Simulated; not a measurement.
# P (Cmce, 4 atoms in the cell): zone-centre modes under pressure, part 2 of 3

Wanted: Grüneisen parameters and pressure coefficients of the modes of P (Cmce, 4 atoms in the cell).

DFT PBE+D3(BJ), scalar-relativistic, plane waves, PAW; PAW set soft_1.

So far: Starting point; Relaxation.

### Step 3. Relaxation

The relaxation is repeated from its end, on the mesh and smearing that suit the cell and gap now reached.

input.yaml reads:

```yaml
crystal:
  lattice:
    - [1.6611301645, -5.0978980724, 0.0]
    - [1.6611301645, 5.0978980724, 0.0]
    - [0.0, 0.0, 4.1591560305]
  atoms:
    - { symbol: P, position: [0.893556734, 0.106443266, 0.0716418439] }
    - { symbol: P, position: [0.606443266, 0.393556734, 0.5716418439] }
    - { symbol: P, position: [0.106443266, 0.893556734, 0.9283581561] }
    - { symbol: P, position: [0.393556734, 0.606443266, 0.4283581561] }
kpoints:
  mp_grid: { grid: [14, 14, 10] }
hamiltonian:
  xc: pbe
  dispersion: d3bj
  pseudopotentials: { kind: paw, paw: { folder: soft_1 } }
scf:
  occupations: { method: gaussian, width: 0.1 }
output:
  forces: true
  stress: true
  eigenvalues: true
relax:
  adjacent_minimum: "off"
  f_tol: 0.005
  max_steps: 80
  cell: { stress_tol: 0.05 }
```

The run is started by

```sh
$ dft run input.yaml --threads 4 --pin off --max-ram 16384MiB --backend cpu --events-out ev --progress --plain --runs-dir out
```

Numbers of over 12 decimals in the logs are rounded to 6 here.

Output:

```text
[...]
Crystal: 4 atoms, lattice volume = 70.442 Å³
Basis set: ecut = 420 eV, 1373 PW (Γ), exchange–correlation on 72×72×60 points (8 copies of the dense FFT grid, shifted against one another)
Bands: 14, of which v1, the nominal top of the filled ones, is band 10 counted from 1 (9 counted from 0)
Symmetry: 8 space group operations
[...]
k-points: 342 of 1960
[...]
cell:  # Å, volume = 70.5165 Å³
    - [1.661739, -5.096491, -1.2330600394311395e-19]
    - [1.661739, 5.096491, -1.2330600394310538e-19]
    - [-3.0873493291310344e-19, 0, 4.163192]
  atoms:
    - { symbol: P, position: [0.893585, 0.106415, 0.071814] }
    - { symbol: P, position: [0.606415, 0.393585, 0.571814] }
    - { symbol: P, position: [0.106415, 0.893585, 0.928186] }
    - { symbol: P, position: [0.393585, 0.606415, 0.428186] }
[key lines of the parts left out:]
SCF converged after 4 iterations
Free energy (F): -3024.158181 eV
Fermi energy:    8.533601 eV
P = ⅓ Tr σ = -0.0023 GPa (-0.023 kbar)
```

Run time: 11 s. Hardware: 4 threads of Intel Xeon 6975P-C (Granite Rapids), shared host; peak memory 0.68 GiB; 40 s of CPU time.

Little changed from the start: no atom moved by 0.005 Å and no cell edge by 0.1 %.

Numbers from this step:

```
pressure        : -0.002348 GPa
volume per atom : 17.63 Å³
```

In this step the volume went from 17.61 to 17.63 Å³/atom.

### Step 4. Tight relaxation

Phonons need small forces and stress, so the relaxation is finished with tight tolerances on 16×16×12 k points.

input.yaml reads:

```yaml
crystal:
  lattice:
    - [1.6617393769, -5.0964912499, 0.0]
    - [1.6617393769, 5.0964912499, 0.0]
    - [0.0, 0.0, 4.1631923519]
  atoms:
    - { symbol: P, position: [0.8935851553, 0.1064148447, 0.0718141844] }
    - { symbol: P, position: [0.6064148447, 0.3935851553, 0.5718141844] }
    - { symbol: P, position: [0.1064148447, 0.8935851553, 0.9281858156] }
    - { symbol: P, position: [0.3935851553, 0.6064148447, 0.4281858156] }
kpoints:
  mp_grid: { grid: [16, 16, 12] }
hamiltonian:
  xc: pbe
  dispersion: d3bj
  pseudopotentials: { kind: paw, paw: { folder: soft_1 } }
scf:
  occupations: { method: methfessel_paxton, width: 0.2 }
output:
  forces: true
  stress: true
  eigenvalues: true
relax:
  adjacent_minimum: "off"
  f_tol: 0.001
  max_steps: 60
  cell: { stress_tol: 0.01 }
```

Output:

```text
[...]
Crystal: 4 atoms, lattice volume = 70.516 Å³
Basis set: ecut = 420 eV, 1381 PW (Γ), exchange–correlation on 72×72×60 points (8 copies of the dense FFT grid, shifted against one another)
Bands: 14, of which v1, the nominal top of the filled ones, is band 10 counted from 1 (9 counted from 0)
Symmetry: 8 space group operations
[...]
k-points: 511 of 3072
[...]
--- Relaxed structure (5 steps of the walk, 5 accepted, 1 SCFs on fresh bases) ---
[...]
cell:  # Å, volume = 70.5767 Å³
    - [1.661179, -5.098290, 0.0]
    - [1.661179, 5.098290, 0.0]
    - [0.0, 0.0, 4.166682]
  atoms:
    - { symbol: P, position: [0.893636, 0.106364, 0.071951] }
    - { symbol: P, position: [0.606364, 0.393636, 0.571951] }
    - { symbol: P, position: [0.106364, 0.893636, 0.928049] }
    - { symbol: P, position: [0.393636, 0.606364, 0.428049] }
[key lines of the parts left out:]
SCF converged after 7 iterations
Free energy (F): -3024.157271 eV
Fermi energy:    8.541010 eV
P = ⅓ Tr σ = 0.0009 GPa (0.009 kbar)
```

It took 22 s on 4 threads; peak memory 0.8 GiB.

Little changed from the start: no atom moved by 0.005 Å and no cell edge by 0.1 %.

This step gave:

| Property | Result |
| --- | --- |
| pressure | 8.97e-4 GPa |
| volume per atom | 17.64 Å³ |

The largest force component left is 0.098 meV/Å and the pressure is 0.001 GPa, within the tolerances set. The cell now holds 17.64 Å³/atom.

### Step 5. Modes at rest

Phonons follow from the second derivative of the energy, found here by linear response.

The modes at rest are the reference of the series.

input.yaml, the sections that differ from step 4:

```yaml
crystal:
  lattice:
    - [1.6611789412, -5.0982899034, 0.0]
    - [1.6611789412, 5.0982899034, 0.0]
    - [0.0, 0.0, 4.1666815519]
  atoms:
    - { symbol: P, position: [0.8936359544, 0.1063640456, 0.0719509599] }
    - { symbol: P, position: [0.6063640456, 0.3936359544, 0.5719509599] }
    - { symbol: P, position: [0.1063640456, 0.8936359544, 0.9280490401] }
    - { symbol: P, position: [0.3936359544, 0.6063640456, 0.4280490401] }
output:
  eigenvalues: true
phonons:
  method: dfpt
# kpoints, hamiltonian, scf: as in step 4
# relax: removed
```

Output:

```text
zone centre: on kpoints.mp_grid the ground state, and the responses unless they are solved on pairs of k-points, stand on 826 of the mesh's 3072 k-points, reduced under 2 symmetry operations, with k and −k counted as one. Each operation leaves every solved displacement unchanged or reverses it
[...]
Crystal: 4 atoms, lattice volume = 70.577 Å³
Basis set: ecut = 420 eV, 1373 PW (Γ), exchange–correlation on 72×72×60 points (8 copies of the dense FFT grid, shifted against one another)
Bands: 14, of which v1, the nominal top of the filled ones, is band 10 counted from 1 (9 counted from 0)
Symmetry: 8 space group operations
k-points: 826 of 3072 (irreducible under 2 space group operations, time reversal used)
[...]
SCF iter   1: F=—  HF=-3024.298066 eV  |F-HF|=—  |Δ(HF+E_count)|=         —  Δρ=3.95e-2  dr2=7.03e-1  ethr=3.10e-3  ⟨swp⟩=7.5  Hψ=193576  notcnv=0
automatic band count: the SCF goes on with 18 bands, as 14 were too few: they end inside the smearing window of the response
[...]
SCF iter   2: F=—  HF=-3024.208700 eV  |F-HF|=—  |Δ(HF+E_count)|=   8.94e-2  S|Δr|=    0.00e0  Δρ=2.39e-2  dr2=2.74e-1  ethr=3.10e-3  ⟨swp⟩=1.0  Hψ=21501  notcnv=0  defer=1
[...]
SCF iter  10: F=-3024.157271 eV  HF=-3024.157271 eV  |F-HF|=4.55e-13  |Δ(HF+E_count)|=    0.00e0  S|Δr|=    0.00e0  Δρ=2.96e-8  dr2=4.74e-13  ethr=1.00e-12  ⟨swp⟩=13.9  Hψ=98042  notcnv=0
SCF 1 converged in 10 iterations: F = -3024.157271 eV  dr2 = 4.74e-13
[...]
DFPT response loops at Γ: preconditioner auto → Kerker (q_TF=auto, 2.211 Å⁻¹) (partly filled bands, converged f_vac=0.000); β = 1.00, the filter's whole step (`scf.mixing.beta` (0.50) is not read by the response loops under this deck's `scf.mixing.preconditioner`; to damp them name `kerker` or `kerker_dos`, under which they read `scf.mixing.beta`, and type it under 1.00, their step now; both keys bind the ground state too); Broyden in place of MSR1
SCF converged after 10 iterations
[...]
Free energy (F): -3024.157271 eV
[...]
Internal energy: -3024.158469 eV  (E = F + TS)
E sigma→0 (E₀):  -3024.157571 eV
Entropy (-TS):   0.001198 eV (0.299 meV/atom)
Fermi energy:    8.541011 eV
[...]
--- Band table (eV; the first three rows and the last of 826) ---
  k-point 0: bands = [... 6 lower, 4.4242, 5.6439, 5.8409, 7.1484, 9.5391, 9.7402, 10.3927, 11.9498, ... 4 higher]
  k-point 1: bands = [... 6 lower, 4.4594, 5.8440, 6.1374, 6.8610, 9.5608, 10.0809, 10.3632, 11.7666, ... 4 higher]
  k-point 2: bands = [... 6 lower, 4.5626, 5.8459, 6.2514, 6.9641, 9.7304, 10.2385, 10.7423, 11.3587, ... 4 higher]
  k-point 825: bands = [... 6 lower, 6.0990, 6.0990, 7.2652, 7.2652, 9.8322, 9.8322, 11.2401, 11.2401, ... 4 higher]
--- Phonons (Γ-DFPT): 3 representative perturbations + reference, on 826 of 3072 k-points (Σ response iterations 9) ---
  k mesh reduced under 2 symmetry operations, with k and −k counted as one. Each operation leaves every solved displacement unchanged or reverses it
  ASR residual: 8.464e-6 → 0.000e0 eV/Å²; symmetrization residual: 8.565e-7 eV/Å²
  pairwise dispersion correction: d3bj (s6 = 1.0, s8 = 0.7875, a1 = 0.4289, a2_bohr = 4.4407), with the weights of each atom's references fixed at the reference crystal's, and the forces and stress that the weights' published response gives there kept as a pressure on the atom's counted neighbours (hamiltonian.dispersion)
  ASR residual per site (eV/Å²): 8.46e-6 8.46e-6 8.46e-6 8.46e-6
  Γ frequencies (cm⁻¹): 0.00 0.00 0.00 89.12 180.97 217.13 364.98 402.37 415.67 421.48 447.72 462.01
  non-analytic LO–TO correction: not included (Born effective charges unavailable; polar crystals: no LO–TO splitting at Γ)
```

The job ended after 46 s (4 threads; peak memory 2.7 GiB).

Numbers from this step:

```
sum-rule residual before enforcement                    : 8.46e-6 eV/Å²
point group                                             : mmm
highest optical mode at the zone centre (no LO-TO term) : 462.0 cm⁻¹
lowest optical zone-centre mode                         : 89.12 cm⁻¹
```

Patterns of degenerate modes are one choice out of their space. Modes at Γ:

| mode | frequency (cm⁻¹) | symmetry |
| --- | --- | --- |
| 1 | 0.0 | acoustic |
| 2 | 0.0 | acoustic |
| 3 | 0.0 | acoustic |
| 4 | 89.1 | B1u |
| 5 | 181.0 | B1g |
| 6 | 217.1 | B3g |
| 7 | 365.0 | Ag |
| 8 | 402.4 | B3g |
| 9 | 415.7 | Au |
| 10 | 421.5 | B2g |
| 11 | 447.7 | Ag |
| 12 | 462.0 | B2u |

Displacements in mode 4 (89.1 cm⁻¹), the largest set to 1:
```
P1   0.00  1.00  0.00
P2   0.00 -1.00  0.00
P3   0.00  1.00  0.00
P4   0.00 -1.00  0.00
```

Displacements in mode 12 (462.0 cm⁻¹), the largest set to 1:
```
P1   0.00  0.00  1.00
P2   0.00  0.00 -1.00
P3   0.00  0.00  1.00
P4   0.00  0.00 -1.00
```

Before it was imposed, the acoustic sum rule was missed by 8.5e-6 eV/Å². Small misses are needed for a sound result but don't prove that mesh and cutoff are converged. The lowest optical mode is real, 89.1 cm⁻¹.

### Step 6. Relaxation of a member: 1.06 times the volume at rest

The cell is set to 1.06 times the volume at rest, and shape and atoms relax at that volume.

input.yaml, the sections that differ from step 5:

```yaml
crystal:
  lattice:
    - [1.669811988, -5.21608453, 0.0]
    - [1.669811988, 5.21608453, 0.0]
    - [0.0, 0.0, 4.2946217929]
  atoms:
    - { symbol: P, position: [0.8957793563, 0.1042206437, 0.0757345496] }
    - { symbol: P, position: [0.6042206437, 0.3957793563, 0.5757345496] }
    - { symbol: P, position: [0.1042206437, 0.8957793563, 0.9242654504] }
    - { symbol: P, position: [0.3957793563, 0.6042206437, 0.4242654504] }
output:
  forces: true
  stress: true
  eigenvalues: true
relax:
  adjacent_minimum: "off"
  f_tol: 0.001
  max_steps: 60
  cell: { stress_tol: 0.01, fix: [volume] }
# kpoints, hamiltonian, scf: as in step 5
# phonons: removed
```

Output:

```text
[...]
Crystal: 4 atoms, lattice volume = 74.811 Å³
Basis set: ecut = 420 eV, 1459 PW (Γ), exchange–correlation on 80×80×60 points (8 copies of the dense FFT grid, shifted against one another)
Bands: 14, of which v1, the nominal top of the filled ones, is band 10 counted from 1 (9 counted from 0)
Symmetry: 8 space group operations
[...]
k-points: 511 of 3072
[...]
--- Relaxed structure (5 steps of the walk, 5 accepted, 1 SCFs on fresh bases) ---
[...]
cell:  # Å, volume = 74.8113 Å³
    - [1.658651, -5.229121, 0.0]
    - [1.658651, 5.229121, 0.0]
    - [0.0, 0.0, 4.312741]
  atoms:
    - { symbol: P, position: [0.896901, 0.103099, 0.077418] }
    - { symbol: P, position: [0.603099, 0.396901, 0.577418] }
    - { symbol: P, position: [0.103099, 0.896901, 0.922582] }
    - { symbol: P, position: [0.396901, 0.603099, 0.422582] }
[key lines of the parts left out:]
SCF converged after 5 iterations
Free energy (F): -3024.138113 eV
Fermi energy:    7.880776 eV
P = ⅓ Tr σ = -1.3496 GPa (-13.496 kbar)
```

Elapsed: 22 s, on 4 threads; peak memory 0.84 GiB.

The steps of the relaxation:

| step | energy less that of the first step (eV) | largest force component (eV/Å) | pressure (GPa) | volume (Å³) |
| --- | --- | --- | --- | --- |
| 1 | 0.0000 | 0.1213 | -2.46 | 74.81 |
| 2 | -0.0037 | 0.0819 | -1.80 | 74.81 |
| 3 | -0.0048 | 0.0110 | -1.37 | 74.81 |
| 4 | -0.0049 | 0.0068 | -1.34 | 74.81 |
| 5 | -0.0050 | 0.0008 | -1.35 | 74.81 |
| 6* | -0.0050 | 0.0008 | -1.35 | 74.81 |

Relaxation steps marked * repeat the geometry before them on a plane-wave basis chosen anew for their cell, so energy and pressure can jump there.

Forces are held to the 8 operations that the run works with; a distortion that breaks them can't arise in this run.

| conventional cell, symmetrised | before | after | change |
| --- | --- | --- | --- |
| a (Å) | 3.340 | 3.317 | -0.7 % |
| b (Å) | 10.432 | 10.458 | +0.2 % |
| c (Å) | 4.295 | 4.313 | +0.4 % |
| volume (Å³/atom) | 18.70 | 18.70 | +0.0 % |

The atoms that moved most (Å, as changes of fractional coordinates times the final cell):

| atom | dx | dy | dz | length |
| --- | --- | --- | --- | --- |
| P1 | 0.000 | -0.012 | 0.007 | 0.014 |
| P3 | 0.000 | 0.012 | -0.007 | 0.014 |
| P4 | 0.000 | -0.012 | -0.007 | 0.014 |
| P2 | 0.000 | 0.012 | 0.007 | 0.014 |

Final coordinates:

```cif
data_structure
_symmetry_space_group_name_H-M 'P 1'
_symmetry_Int_Tables_number 1
_cell_length_a 5.4859
_cell_length_b 5.4859
_cell_length_c 4.3127
_cell_angle_alpha 90.000
_cell_angle_beta 90.000
_cell_angle_gamma 144.802
_cell_volume 74.81
loop_
_atom_site_label
_atom_site_type_symbol
_atom_site_fract_x
_atom_site_fract_y
_atom_site_fract_z
_atom_site_occupancy
P1 P 0.89690 0.10310 0.07742 1
P2 P 0.60310 0.39690 0.57742 1
P3 P 0.10310 0.89690 0.92258 1
P4 P 0.39690 0.60310 0.42258 1
```

Numbers from this step:

| Property | Result |
| --- | --- |
| pressure | -1.350 GPa |
| volume per atom | 18.70 Å³ |

The largest force component left is 0.79 meV/Å, at a pressure of -1.35 GPa.

### Step 7. Modes of this member: 1.06 times the volume at rest

The zone-centre modes follow for 1.06 times the volume at rest.

input.yaml, the sections that differ from step 6:

```yaml
crystal:
  lattice:
    - [1.6586512351, -5.2291212052, 0.0]
    - [1.6586512351, 5.2291212052, 0.0]
    - [0.0, 0.0, 4.3127405693]
  atoms:
    - { symbol: P, position: [0.8969010229, 0.1030989771, 0.0774180246] }
    - { symbol: P, position: [0.6030989771, 0.3969010229, 0.5774180246] }
    - { symbol: P, position: [0.1030989771, 0.8969010229, 0.9225819754] }
    - { symbol: P, position: [0.3969010229, 0.6030989771, 0.4225819754] }
output:
  eigenvalues: true
phonons:
  method: dfpt
# kpoints, hamiltonian, scf: as in step 6
# relax: removed
```

Output:

```text
[...]
Crystal: 4 atoms, lattice volume = 74.811 Å³
Basis set: ecut = 420 eV, 1467 PW (Γ), exchange–correlation on 80×80×60 points (8 copies of the dense FFT grid, shifted against one another)
Bands: 14, of which v1, the nominal top of the filled ones, is band 10 counted from 1 (9 counted from 0)
Symmetry: 8 space group operations
k-points: 826 of 3072 (irreducible under 2 space group operations, time reversal used)
[...]
SCF iter   1: F=—  HF=-3024.285941 eV  |F-HF|=—  |Δ(HF+E_count)|=         —  Δρ=3.89e-2  dr2=7.36e-1  ethr=3.10e-3  ⟨swp⟩=7.5  Hψ=193718  notcnv=0
[...]
SCF iter  10: F=-3024.138113 eV  HF=-3024.138113 eV  |F-HF|=0.00e0  |Δ(HF+E_count)|=  1.18e-11  S|Δr|=    0.00e0  Δρ=3.16e-8  dr2=1.62e-12  ethr=1.00e-12  ⟨swp⟩=13.4  Hψ=96048  notcnv=0
SCF 1 converged in 10 iterations: F = -3024.138113 eV  dr2 = 1.62e-12
[...]
SCF converged after 10 iterations
[...]
Free energy (F): -3024.138113 eV
[...]
Internal energy: -3024.139047 eV  (E = F + TS)
E sigma→0 (E₀):  -3024.138346 eV
Entropy (-TS):   0.000934 eV (0.234 meV/atom)
Fermi energy:    7.880776 eV
[...]
--- Band table (eV; the first three rows and the last of 826) ---
  k-point 0: bands = [... 6 lower, 3.8170, 4.9477, 5.2665, 6.4829, 8.6241, 8.9975, 9.7364, 10.9829, ... 4 higher]
  k-point 1: bands = [... 6 lower, 3.8481, 5.2606, 5.3379, 6.1906, 8.7936, 9.1859, 9.6910, 10.8648, ... 4 higher]
  k-point 2: bands = [... 6 lower, 3.9399, 5.2372, 5.5817, 6.0770, 9.0105, 9.5361, 9.7672, 10.5930, ... 4 higher]
  k-point 825: bands = [... 6 lower, 5.2658, 5.2658, 6.3355, 6.3355, 9.1924, 9.1924, 10.3844, 10.3844, ... 4 higher]
[...]
ASR residual: 8.413e-6 → 0.000e0 eV/Å²; symmetrization residual: 7.856e-7 eV/Å²
[...]
ASR residual per site (eV/Å²): 8.41e-6 8.41e-6 8.41e-6 8.41e-6
[...]
```

Elapsed: 45 s, on 4 threads; peak memory 2.9 GiB; 2.8 min of CPU time.

This step gave:

```
sum-rule residual before enforcement                    : 8.41e-6 eV/Å²
highest optical mode at the zone centre (no LO-TO term) : 461.9 cm⁻¹
lowest optical zone-centre mode                         : 102.0 cm⁻¹
```

Patterns of degenerate modes are one choice out of their space. Modes at Γ:

| mode | frequency (cm⁻¹) | symmetry |
| --- | --- | --- |
| 1 | 0.0 | acoustic |
| 2 | 0.0 | acoustic |
| 3 | 0.0 | acoustic |
| 4 | 102.0 | B1u |
| 5 | 183.8 | B1g |
| 6 | 219.5 | B3g |
| 7 | 351.8 | Ag |
| 8 | 409.8 | B3g |
| 9 | 414.5 | Au |
| 10 | 421.9 | B2g |
| 11 | 448.5 | Ag |
| 12 | 461.9 | B2u |

The lowest optical mode is real, 102 cm⁻¹, and the highest lies at 461.9 cm⁻¹.

### Step 8. Relaxation of a member: 0.9 times the volume at rest

The cell is set to 0.9 times the volume at rest, and shape and atoms relax at that volume.

input.yaml, the sections that differ from step 7:

```yaml
crystal:
  lattice:
    - [1.6598331068, -4.9336891405, 0.0]
    - [1.6598331068, 4.9336891405, 0.0]
    - [0.0, 0.0, 3.8782656909]
  atoms:
    - { symbol: P, position: [0.8898263413, 0.1101736587, 0.0611704698] }
    - { symbol: P, position: [0.6101736587, 0.3898263413, 0.5611704698] }
    - { symbol: P, position: [0.1101736587, 0.8898263413, 0.9388295302] }
    - { symbol: P, position: [0.3898263413, 0.6101736587, 0.4388295302] }
output:
  forces: true
  stress: true
  eigenvalues: true
relax:
  adjacent_minimum: "off"
  f_tol: 0.001
  max_steps: 60
  cell: { stress_tol: 0.01, fix: [volume] }
# kpoints, hamiltonian, scf: as in step 7
# phonons: removed
```

Output:

```text
[...]
Crystal: 4 atoms, lattice volume = 63.519 Å³
Basis set: ecut = 420 eV, 1261 PW (Γ), exchange–correlation on 72×72×54 points (8 copies of the dense FFT grid, shifted against one another)
Bands: 14, of which v1, the nominal top of the filled ones, is band 10 counted from 1 (9 counted from 0)
Symmetry: 8 space group operations
[...]
k-points: 511 of 3072
[...]
--- Relaxed structure (6 steps of the walk, 6 accepted, 1 SCFs on fresh bases) ---
[...]
cell:  # Å, volume = 63.5190 Å³
    - [1.674317, -4.935310, 0]
    - [1.674317, 4.935310, 0]
    - [0, 0, 3.843453]
  atoms:
    - { symbol: P, position: [0.888879, 0.111121, 0.058288] }
    - { symbol: P, position: [0.611121, 0.388879, 0.558288] }
    - { symbol: P, position: [0.111121, 0.888879, 0.941712] }
    - { symbol: P, position: [0.388879, 0.611121, 0.441712] }
[key lines of the parts left out:]
SCF converged after 5 iterations
Free energy (F): -3024.091319 eV
Fermi energy:    9.916839 eV
P = ⅓ Tr σ = 3.2845 GPa (32.845 kbar)
```

The job ended after 23 s (4 threads; peak memory 0.77 GiB).

Step by step:

| step | energy less that of the first step (eV) | largest force component (eV/Å) | pressure (GPa) | volume (Å³) |
| --- | --- | --- | --- | --- |
| 1 | 0.0000 | 0.1514 | 4.78 | 63.52 |
| 2 | -0.0043 | 0.0837 | 4.01 | 63.52 |
| 3 | -0.0062 | 0.0164 | 3.44 | 63.52 |
| 4 | -0.0063 | 0.0218 | 3.22 | 63.52 |
| 5 | -0.0066 | 0.0012 | 3.29 | 63.52 |
| 6 | -0.0066 | 0.0003 | 3.28 | 63.52 |
| 7* | -0.0066 | 0.0003 | 3.28 | 63.52 |

Relaxation steps marked * repeat the geometry before them on a plane-wave basis chosen anew for their cell, so energy and pressure can jump there.

The run keeps the 8 symmetry operations that it works with, so distortions that break them were not tested.

| conventional cell, symmetrised | before | after | change |
| --- | --- | --- | --- |
| a (Å) | 3.320 | 3.349 | +0.9 % |
| b (Å) | 9.867 | 9.871 | +0.0 % |
| c (Å) | 3.878 | 3.843 | -0.9 % |
| volume (Å³/atom) | 15.88 | 15.88 | -0.0 % |

The atoms that moved most (Å, as changes of fractional coordinates times the final cell):

| atom | dx | dy | dz | length |
| --- | --- | --- | --- | --- |
| P3 | 0.000 | -0.009 | 0.011 | 0.014 |
| P2 | 0.000 | -0.009 | -0.011 | 0.014 |
| P1 | 0.000 | 0.009 | -0.011 | 0.014 |
| P4 | 0.000 | 0.009 | 0.011 | 0.014 |

This step gave:

| Item | Value |
| --- | --- |
| pressure | 3.285 GPa |
| volume per atom | 15.88 Å³ |

The largest force component left is 0.32 meV/Å, at a pressure of 3.28 GPa.

(Continued in part 3 of 3.)

[Logs are printed without paths, hosts, clocks, repeated set-up lines and the standing remarks that a program may print on its own settings, such as how far it seeks lower states.]

[Hosts, paths, dates, database ids (printed as entryN), source tags and the programs' standing remarks are cut or masked in the printed files.]
